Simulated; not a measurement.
# Re(0001) / 3 layers Os(0001) / Re(0001): conductance against the plane-wave cutoff

Wanted: the least effort in the plane-wave cutoff that serves for the transmission of Re(0001) / 3 layers Os(0001) / Re(0001).

Program: an electronic-structure code. Level of theory: plane-wave DFT, PBE, PAW files; ballistic transport by layer matching (Landauer), zero bias. Results are calculated unless marked as measured.

## (1) Starting point

The cell holds 12 atoms: 9 Re and 3 Os. Its edges and angles: a = 2.761 Å, b = 2.761 Å, c = 26.417 Å, α = 90.0°, β = 90.0°, γ = 120.0°. It derives from Re and Os. Regions: lead, 9 atoms (9 Re); films, 3 atoms (3 Os). The structure is stacked along c, and the current runs across the ab planes.

## (2) Rung 1

This rung of a ladder sets the plane-wave cutoff to 150 eV, coarser than advised. Energies from -0.27 to 0.27 eV in steps of 0.036 eV cover the slope of the Fermi function at 300 K, so the program can form a conductance.

input.yaml reads:

```yaml
crystal:
  lattice:
    - [2.7608, 0.0, 0.0]
    - [-1.3804, 2.3909229348, 0.0]
    - [0.0, 0.0, 26.4167271554]
  atoms:
    - { symbol: Re, position: [0.3333333333, 0.6666666667, 0.0421910706] }
    - { symbol: Re, position: [0.6666666667, 0.3333333333, 0.1265732118] }
    - { symbol: Re, position: [0.3333333333, 0.6666666667, 0.2109553529] }
    - { symbol: Re, position: [0.6666666667, 0.3333333333, 0.2953374941] }
    - { symbol: Os, position: [0.3333333333, 0.6666666667, 0.3776220196] }
    - { symbol: Os, position: [0.6666666667, 0.3333333333, 0.4578089294] }
    - { symbol: Os, position: [0.3333333333, 0.6666666667, 0.5379958392] }
    - { symbol: Re, position: [0.6666666667, 0.3333333333, 0.6202803647] }
    - { symbol: Re, position: [0.3333333333, 0.6666666667, 0.7046625059] }
    - { symbol: Re, position: [0.6666666667, 0.3333333333, 0.7890446471] }
    - { symbol: Re, position: [0.3333333333, 0.6666666667, 0.8734267882] }
    - { symbol: Re, position: [0.6666666667, 0.3333333333, 0.9578089294] }
kpoints:
  mp_grid: { grid: [13, 13, 1] }
hamiltonian:
  xc: pbe
scf:
  occupations: { method: fermi_dirac, width: 0.1 }
output:
  transmission:
    leads: [[0, 2]]
    kmesh: [20, 20]
    e_range: [-0.27, 0.27]
    de: 0.036
basis:
  ecutwfc: 150
```

On the command line:

```bash
$ dft run input.yaml --threads 4 --pin off --max-ram 8192MiB --backend cpu --events-out ev --progress --plain --runs-dir out
```

Numbers of over 12 decimals in the logs are rounded to 6 here.

Output:

```text
Warning: basis.ecutwfc = 150 eV is below the records' recommended 420 eV, and the density's cutoff is lower with it unless basis.ecutrho_ratio is high enough to keep the records' density cutoff: compare with a run at a higher cutoff
Warning: basis.ecutrho_ratio 4 (ecutrho = 600 eV, dense FFT grid 12×12×108): the grid does not resolve the core-correction charge of Re (measure 0.97 e/Å^2.5), Os (0.70); warned from 0.08. The energy and each atom's force then go with where the atoms sit on the grid: [figures from the program's tests cut] If this deck is also warned that a cutoff or its ratio is below what is recommended, mend that before anything be [...]
Engine: dft, aarch64-unknown-linux-gnu
Pseudopotentials: kind: paw
Pseudopotential: Re, paw, valence charge 15, recommended cutoff 420 eV (normal), Re.paw
Pseudopotential: Os, paw, valence charge 16, recommended cutoff 420 eV (normal), Os.paw
Functional definition: PBE
  parameter kappa = 0.804
  parameter beta = 0.066725
  exchange = pbe_x(kappa = kappa, mu = beta*pi^2/3)
  correlation = pbe_c(beta = beta)
Crystal: 12 atoms, lattice volume = 174.373 Å³
Basis set: ecut = 150 eV, 731 PW (Γ)
Bands: 110, of which v1, the nominal top of the filled ones, is band 92 counted from 1 (91 counted from 0)
Symmetry: 12 space group operations
Space group: P-6m2 (ITA 187), of the structure as read, at distance tolerance 5.6e-5 Å
k-points: 21 of 169 (time reversal used)
Non-local potential: Re, projectors of the file, l = 0: 3, l = 1: 2, l = 2: 2, l = 3: 1
Non-local potential: Os, projectors of the file, l = 0: 3, l = 1: 2, l = 2: 2, l = 3: 1
PAW form: soft (Blöchl's): semilocal exchange-correlation on the pseudo side does not see the compensation charge
PAW one-centre angular grid: Re, 590 points (default); XC on 64 Gauss nodes
PAW one-centre angular grid: Os, 590 points (default); XC on 64 Gauss nodes
Initial density: superposition of atomic densities (neutral atoms: chi_scale 0, normalization atom), corrected by the library's trained network
Initial wavefunctions: pseudopotential atomic-orbital guess
Functional: x = pbe(κ = 0.804, μ = 0.219515), c = pbe(β = 0.066725)
SCF iter   1: F=—  HF=-131677.318959 eV  |F-HF|=—  |Δ(HF+E_count)|=         —  Δρ=2.83e-1  dr2=9.58e1  ethr=1.77e-3  ⟨swp⟩=4.7  Hψ=7271  notcnv=0  defer=4
preconditioner: auto → Kerker (q_TF=auto, 2.750 Å⁻¹)  [metal: Δε(μ)=0.005 eV  Ē_g=6.976 eV  σ=0.100 eV  W_gap=0.01  n_scr=64 (ndim 8)  ℏωp=26.2 eV  f_vac=0.000  D(μ)=7.09/eV (n_scr^D=52)]
SCF iter   2: F=—  HF=-131646.094435 eV  |F-HF|=—  |Δ(HF+E_count)|=    3.12e1  Δρ=1.69e-1  dr2=3.50e1  ethr=1.77e-3  ⟨swp⟩=2.0  Hψ=4881  notcnv=0  defer=96
SCF iter   3: F=—  HF=-131628.596079 eV  |F-HF|=—  |Δ(HF+E_count)|=    1.75e1  Δρ=6.30e-3  dr2=3.85e-2  ethr=1.77e-3  ⟨swp⟩=3.4  Hψ=4718  notcnv=0  defer=96
SCF iter   4: F=—  HF=-131628.668613 eV  |F-HF|=—  |Δ(HF+E_count)|=   7.25e-2  Δρ=1.87e-3  dr2=1.62e-2  ethr=2.10e-5  ⟨swp⟩=2.6  Hψ=4711  notcnv=0  defer=54
SCF iter   5: F=—  HF=-131628.668967 eV  |F-HF|=—  |Δ(HF+E_count)|=   3.53e-4  Δρ=3.86e-4  dr2=3.25e-3  ethr=8.87e-6  ⟨swp⟩=1.0  Hψ=2256  notcnv=0  defer=54
SCF iter   6: F=—  HF=-131628.668916 eV  |F-HF|=—  |Δ(HF+E_count)|=   5.05e-5  Δρ=8.14e-5  dr2=2.68e-4  ethr=1.77e-6  ⟨swp⟩=1.0  Hψ=2256  notcnv=0  defer=54
SCF iter   7: F=—  HF=-131628.668912 eV  |F-HF|=—  |Δ(HF+E_count)|=   4.60e-6  Δρ=1.54e-5  dr2=1.94e-6  ethr=1.46e-7  ⟨swp⟩=1.0  Hψ=2256  notcnv=0  defer=54
SCF iter   8: F=—  HF=-131628.668925 eV  |F-HF|=—  |Δ(HF+E_count)|=   1.36e-5  Δρ=4.57e-6  dr2=1.55e-7  ethr=1.06e-9  ⟨swp⟩=1.1  Hψ=2297  notcnv=0  defer=54
SCF iter   9: F=-131628.668925 eV  HF=-131628.668925 eV  |F-HF|=5.94e-9  |Δ(HF+E_count)|=   8.67e-9  Δρ=8.06e-7  dr2=6.35e-9  ethr=5.46e-11  ⟨swp⟩=5.7  Hψ=5177  notcnv=0
SCF 1 converged in 9 iterations: F = -131628.668925 eV  dr2 = 6.35e-9
  greatest PAW one-centre occupation: 1.209 electrons in one spin orbital (limit 2), on the Os atom at site 6 (counted from 0), in its partial waves of l = 1
transmission: 194 of 1936 steps passed
transmission: 388 of 1936 steps passed
[...]
transmission: 1936 of 1936 steps passed
SCF converged after 9 iterations
Free energy (F): -131628.668925 eV
Harris-Foulkes:  -131628.668925 eV  (|F-HF|=5.94e-9)
Internal energy: -131628.377074 eV  (E = F + TS)
E sigma→0 (E₀):  -131628.522999 eV
Entropy (-TS):   -0.291851 eV (-24.321 meV/atom)
Fermi energy:    25.518189 eV
--- Per-component energies (eV) ---
  E_band       = -1070.427385
  E_kinetic    = 6371.992710
  E_local      = -9096.044431  (includes V_loc(G=0)·N_el)
  E_nonlocal   = 194.162280
  E_hartree    = 3298.820562
  E_xc         = -4347.726644
  E_vxc        = -3518.451425  (∫ρ·V_xc dr)
  E_paw        = -104720.437767  (= ΣΔE_a)
  E_vpaw       = -1619.763754  (= ΣTr[D̂ρ^β])
  E_aug_tail   = 0.037359  (compensation charges beyond the density's cutoff)
  E_ewald      = -23329.181143
  E_smearing   = -0.291851  (= −TS)
  E_closure    = 0.000000  (closes the sum)
  Σ components = -131628.668925   (vs F -131628.668925, Δ=0.00e0)
--- Band table (eV; the first three rows and the last of 21) ---
  k-point 0: bands = [... 88 lower, 24.0337, 24.2034, 24.2034, 24.3784, 24.3784, 24.4924, 24.4924, 25.2675, ... 14 higher]
  k-point 1: bands = [... 88 lower, 24.1361, 24.2054, 24.2332, 24.2382, 24.2966, 24.5329, 24.6821, 24.9630, ... 14 higher]
  k-point 2: bands = [... 88 lower, 24.2621, 24.4199, 24.4717, 24.5858, 24.6088, 24.6593, 24.7607, 24.8674, ... 14 higher]
  k-point 20: bands = [... 88 lower, 25.0331, 25.5297, 25.5446, 26.5196, 26.5428, 27.3647, 27.4350, 27.7535, ... 14 higher]
--- Transmission ---
  basis      : 19 plane waves across, 44 finite elements along
  points     : 44, standing for a mesh of 20 x 20
  filling    : by the input's occupations and mesh, since the crystals that have channels conduct as metals do. If one of these is a semiconductor, that mesh has misplaced its level
  energies   : 16 from -0.270000 to 0.270000 eV about the Fermi level, 0.036000 eV apart; the leads are filled to 0.000000 eV, and channels, transmission and decay are at 0.018000 eV
  crystal 0  : Re2, at the sites [0, 2], period 4.4582 Å, over 20.06 Å; its Hamiltonian steps by up to 11.6 meV
    offset         : up to 0.0000 Å between an atom of the period and one for which it stands
    filled         : the energies don't show the level at which it is neutral, so that its conductances can be far off (widen output.transmission.e_range or lay more layers, and without a second SCF fill by fermi_dirac at their temperature on more k-points)
    channels       : 1.767500e0 a spin
    conductance    : 2.0063e15 S/m² at 300 K; may be off by some 0.0 % by where its bands' edges are placed, 8.3 % from the k-mesh
  junction   : crystal 0 to crystal 0, -0.70 to 21.26 Å
    transmission   : 8.508876e-1 a spin
    conductance    : 9.9430e14 S/m² at 300 K (1.0116e15 on every other point, 9.9075e14 on every other energy)
    error estimate : 0.4 % from the energy spacing and 0.1 % from band edges of the leads and from resonances (wavevectors taken as independent; lower de), 6.2 % from the k-mesh, 5.9 % from the steps of its leads' Hamiltonians or their offsets (lay more layers)
    resistance     : 5.0733e-4 Ω µm² beyond half of each lead's own
```

Run time: 15 s. Hardware: 4 threads of Arm Neoverse V1, shared host; peak memory 0.44 GiB.

The run finished; it serves as a test, and its numbers are not taken as the result.

## (3) Rung 2

This rung of a ladder sets the plane-wave cutoff to 200 eV, coarser than advised.

Edit input.yaml of step 2 so:

```diff
@@ -31,2 +31,2 @@
 basis:
-  ecutwfc: 150
+  ecutwfc: 200
```

Output:

```text
[...]
Crystal: 12 atoms, lattice volume = 174.373 Å³
Basis set: ecut = 200 eV, 1135 PW (Γ)
Bands: 110, of which v1, the nominal top of the filled ones, is band 92 counted from 1 (91 counted from 0)
Symmetry: 12 space group operations
[...]
k-points: 21 of 169 (time reversal used)
[...]
SCF iter   1: F=—  HF=-131888.932081 eV  |F-HF|=—  |Δ(HF+E_count)|=         —  Δρ=1.16e-1  dr2=2.40e1  ethr=1.77e-3  ⟨swp⟩=4.4  Hψ=6959  notcnv=0
[...]
SCF iter   9: F=-131883.342594 eV  HF=-131883.342594 eV  |F-HF|=1.14e-9  |Δ(HF+E_count)|=  2.33e-10  Δρ=2.82e-7  dr2=1.15e-9  ethr=1.68e-11  ⟨swp⟩=1.0  Hψ=4732  notcnv=0
SCF 1 converged in 9 iterations: F = -131883.342594 eV  dr2 = 1.15e-9
[...]
transmission: 172 of 1716 steps passed
transmission: 344 of 1716 steps passed
[...]
transmission: 1716 of 1716 steps passed
SCF converged after 9 iterations
Free energy (F): -131883.342594 eV
[...]
Internal energy: -131883.036960 eV  (E = F + TS)
E sigma→0 (E₀):  -131883.189777 eV
Entropy (-TS):   -0.305634 eV (-25.470 meV/atom)
Fermi energy:    24.783016 eV
[...]
--- Band table (eV; the first three rows and the last of 21) ---
  k-point 0: bands = [... 88 lower, 23.2905, 23.4610, 23.4610, 23.6641, 23.6641, 23.9677, 23.9677, 24.6096, ... 14 higher]
  k-point 1: bands = [... 88 lower, 23.5029, 23.6181, 23.7850, 23.7852, 23.7945, 23.9359, 24.2093, 24.2906, ... 14 higher]
  k-point 2: bands = [... 88 lower, 23.9039, 23.9164, 23.9175, 23.9669, 24.1497, 24.2644, 24.3395, 24.3620, ... 14 higher]
  k-point 20: bands = [... 88 lower, 24.5838, 24.7424, 24.7518, 25.4666, 25.5144, 26.2508, 26.5568, 26.6906, ... 14 higher]
--- Transmission ---
  basis      : 31 plane waves across, 39 finite elements along
  points     : 44, standing for a mesh of 20 x 20
[...]
channels       : 1.275000e0 a spin
[...]
slowest decay  : 0.0190 /Å at (0.2000, 0.0500)
  junction   : crystal 0 to crystal 0, -0.70 to 21.26 Å
    transmission   : 9.482265e-1 a spin
[...]
resistance     : 2.2900e-4 Ω µm² beyond half of each lead's own
```

Wall time 16 s (4 threads); peak memory 0.5 GiB.

The run finished; it serves as a test, and its numbers are not taken as the result.

## (4) Rung 3

This rung of a ladder sets the plane-wave cutoff to 250 eV, coarser than advised.

Edit input.yaml of step 3 so:

```diff
@@ -31,2 +31,2 @@
 basis:
-  ecutwfc: 200
+  ecutwfc: 250
```

Output:

```text
[...]
Crystal: 12 atoms, lattice volume = 174.373 Å³
Basis set: ecut = 250 eV, 1617 PW (Γ)
Bands: 110, of which v1, the nominal top of the filled ones, is band 92 counted from 1 (91 counted from 0)
Symmetry: 12 space group operations
[...]
k-points: 21 of 169 (time reversal used)
[...]
SCF iter   1: F=—  HF=-131954.346527 eV  |F-HF|=—  |Δ(HF+E_count)|=         —  Δρ=3.75e-2  dr2=1.78e1  ethr=1.77e-3  ⟨swp⟩=4.5  Hψ=6893  notcnv=0
[...]
SCF iter   8: F=-131953.914995 eV  HF=-131953.914995 eV  |F-HF|=3.09e-9  |Δ(HF+E_count)|=   1.93e-8  Δρ=1.24e-6  dr2=4.72e-9  ethr=5.46e-11  ⟨swp⟩=4.9  Hψ=4791  notcnv=0
SCF 1 converged in 8 iterations: F = -131953.914995 eV  dr2 = 4.72e-9
[...]
transmission: 190 of 1892 steps passed
transmission: 379 of 1892 steps passed
[...]
transmission: 1892 of 1892 steps passed
SCF converged after 8 iterations
Free energy (F): -131953.914995 eV
[...]
Internal energy: -131953.609912 eV  (E = F + TS)
E sigma→0 (E₀):  -131953.762453 eV
Entropy (-TS):   -0.305083 eV (-25.424 meV/atom)
Fermi energy:    24.543188 eV
[...]
--- Band table (eV; the first three rows and the last of 21) ---
  k-point 0: bands = [... 88 lower, 23.2588, 23.4663, 23.4663, 23.6704, 23.6704, 23.7271, 23.7271, 24.2496, ... 14 higher]
  k-point 1: bands = [... 88 lower, 23.2618, 23.4446, 23.4957, 23.5369, 23.5384, 23.7495, 23.9088, 24.0401, ... 14 higher]
  k-point 2: bands = [... 88 lower, 23.5517, 23.6174, 23.6327, 23.6712, 23.7702, 23.8417, 23.9380, 23.9956, ... 14 higher]
  k-point 20: bands = [... 88 lower, 24.3926, 24.4116, 24.4315, 25.2923, 25.3366, 26.1272, 26.5057, 26.7310, ... 14 higher]
--- Transmission ---
  basis      : 37 plane waves across, 43 finite elements along
  points     : 44, standing for a mesh of 20 x 20
[...]
filled         : 104.1 meV over the level at which it is neutral
    channels       : 1.285000e0 a spin
[...]
slowest decay  : 0.0001 /Å at (0.3000, 0.0000)
  junction   : crystal 0 to crystal 0, -0.70 to 21.26 Å
    transmission   : 9.837405e-1 a spin
[...]
resistance     : 2.3091e-4 Ω µm² beyond half of each lead's own
```

Elapsed: 27 s, on 4 threads; peak memory 0.55 GiB; 72 s of CPU time.

The run finished; it serves as a test, and its numbers are not taken as the result.

## (5) Rung 4

This rung of a ladder sets the plane-wave cutoff to 300 eV, coarser than advised.

Edit input.yaml of step 4 so:

```diff
@@ -31,2 +31,2 @@
 basis:
-  ecutwfc: 250
+  ecutwfc: 300
```

Output:

```text
[...]
Crystal: 12 atoms, lattice volume = 174.373 Å³
Basis set: ecut = 300 eV, 2031 PW (Γ)
Bands: 110, of which v1, the nominal top of the filled ones, is band 92 counted from 1 (91 counted from 0)
Symmetry: 12 space group operations
[...]
k-points: 21 of 169 (time reversal used)
[...]
SCF iter   1: F=—  HF=-131965.325275 eV  |F-HF|=—  |Δ(HF+E_count)|=         —  Δρ=1.88e-2  dr2=1.62e1  ethr=1.77e-3  ⟨swp⟩=4.7  Hψ=7012  notcnv=0
[...]
SCF iter   8: F=-131965.160555 eV  HF=-131965.160555 eV  |F-HF|=3.49e-10  |Δ(HF+E_count)|=   5.12e-9  Δρ=6.26e-7  dr2=7.00e-10  ethr=2.86e-11  ⟨swp⟩=1.0  Hψ=5649  notcnv=0
SCF 1 converged in 8 iterations: F = -131965.160555 eV  dr2 = 7.00e-10
[...]
transmission: 198 of 1980 steps passed
transmission: 396 of 1980 steps passed
[...]
transmission: 1980 of 1980 steps passed
SCF converged after 8 iterations
Free energy (F): -131965.160555 eV
[...]
Internal energy: -131964.853422 eV  (E = F + TS)
E sigma→0 (E₀):  -131965.006988 eV
Entropy (-TS):   -0.307133 eV (-25.594 meV/atom)
Fermi energy:    24.476669 eV
[...]
--- Band table (eV; the first three rows and the last of 21) ---
  k-point 0: bands = [... 88 lower, 23.2326, 23.4390, 23.4390, 23.5976, 23.5976, 23.6698, 23.6698, 24.1390, ... 14 higher]
  k-point 1: bands = [... 88 lower, 23.2272, 23.4212, 23.4379, 23.4922, 23.4977, 23.7017, 23.8712, 23.9228, ... 14 higher]
  k-point 2: bands = [... 88 lower, 23.5043, 23.5789, 23.5970, 23.6081, 23.7204, 23.8135, 23.8736, 23.9558, ... 14 higher]
  k-point 20: bands = [... 88 lower, 24.3242, 24.3492, 24.3618, 25.2341, 25.2819, 26.0484, 26.4118, 26.6247, ... 14 higher]
--- Transmission ---
  basis      : 37 plane waves across, 45 finite elements along
  points     : 44, standing for a mesh of 20 x 20
[...]
filled         : 12.5 meV over the level at which it is neutral
    channels       : 1.345000e0 a spin
[...]
slowest decay  : 0.0518 /Å at (0.1000, 0.1000)
  junction   : crystal 0 to crystal 0, -0.70 to 21.26 Å
    transmission   : 9.748347e-1 a spin
[...]
resistance     : 2.3308e-4 Ω µm² beyond half of each lead's own
```

Elapsed: 38 s, on 4 threads; peak memory 0.62 GiB.

The run finished; it serves as a test, and its numbers are not taken as the result.

## (6) Rung 5

This rung of a ladder sets the plane-wave cutoff to 360 eV, coarser than advised.

Edit input.yaml of step 5 so:

```diff
@@ -31,2 +31,2 @@
 basis:
-  ecutwfc: 300
+  ecutwfc: 360
```

Output:

```text
[...]
Crystal: 12 atoms, lattice volume = 174.373 Å³
Basis set: ecut = 360 eV, 2775 PW (Γ)
Bands: 110, of which v1, the nominal top of the filled ones, is band 92 counted from 1 (91 counted from 0)
Symmetry: 12 space group operations
[...]
k-points: 21 of 169 (time reversal used)
[...]
SCF iter   1: F=—  HF=-131966.639240 eV  |F-HF|=—  |Δ(HF+E_count)|=         —  Δρ=1.70e-2  dr2=1.58e1  ethr=1.77e-3  ⟨swp⟩=5.0  Hψ=7227  notcnv=0
[...]
SCF iter   8: F=-131966.488404 eV  HF=-131966.488404 eV  |F-HF|=7.86e-10  |Δ(HF+E_count)|=   4.98e-9  Δρ=6.84e-7  dr2=1.27e-9  ethr=2.95e-11  ⟨swp⟩=1.0  Hψ=5637  notcnv=0
SCF 1 converged in 8 iterations: F = -131966.488404 eV  dr2 = 1.27e-9
[...]
transmission: 207 of 2068 steps passed
transmission: 414 of 2068 steps passed
[...]
transmission: 2068 of 2068 steps passed
SCF converged after 8 iterations
Free energy (F): -131966.488404 eV
[...]
Internal energy: -131966.181099 eV  (E = F + TS)
E sigma→0 (E₀):  -131966.334752 eV
Entropy (-TS):   -0.307305 eV (-25.609 meV/atom)
Fermi energy:    24.469637 eV
[...]
--- Band table (eV; the first three rows and the last of 21) ---
  k-point 0: bands = [... 88 lower, 23.2305, 23.4376, 23.4376, 23.5967, 23.5967, 23.6687, 23.6687, 24.1233, ... 14 higher]
  k-point 1: bands = [... 88 lower, 23.2217, 23.4187, 23.4343, 23.4851, 23.4916, 23.6980, 23.8686, 23.9101, ... 14 higher]
  k-point 2: bands = [... 88 lower, 23.4993, 23.5739, 23.5938, 23.6040, 23.7163, 23.8114, 23.8719, 23.9532, ... 14 higher]
  k-point 20: bands = [... 88 lower, 24.3204, 24.3456, 24.3583, 25.2305, 25.2788, 26.0351, 26.4010, 26.6111, ... 14 higher]
--- Transmission ---
  basis      : 55 plane waves across, 47 finite elements along
  points     : 44, standing for a mesh of 20 x 20
[...]
filled         : 1.3 meV over the level at which it is neutral
    channels       : 1.345000e0 a spin
[...]
slowest decay  : 0.0590 /Å at (0.1000, 0.1000)
  junction   : crystal 0 to crystal 0, -0.70 to 21.26 Å
    transmission   : 9.988793e-1 a spin
[...]
resistance     : 2.3381e-4 Ω µm² beyond half of each lead's own
```

It took 45 s on 4 threads; peak memory 0.72 GiB; 2.1 min of CPU time.

The run finished; it serves as a test, and its numbers are not taken as the result.

(Continued in part 2 of 2.)

[Logs are printed without paths, hosts, clocks, repeated set-up lines and the standing remarks that a program may print on its own settings, such as how far it seeks lower states.]

[Hosts, paths, dates, database ids (printed as entryN), source tags and the programs' standing remarks are cut or masked in the printed files.]
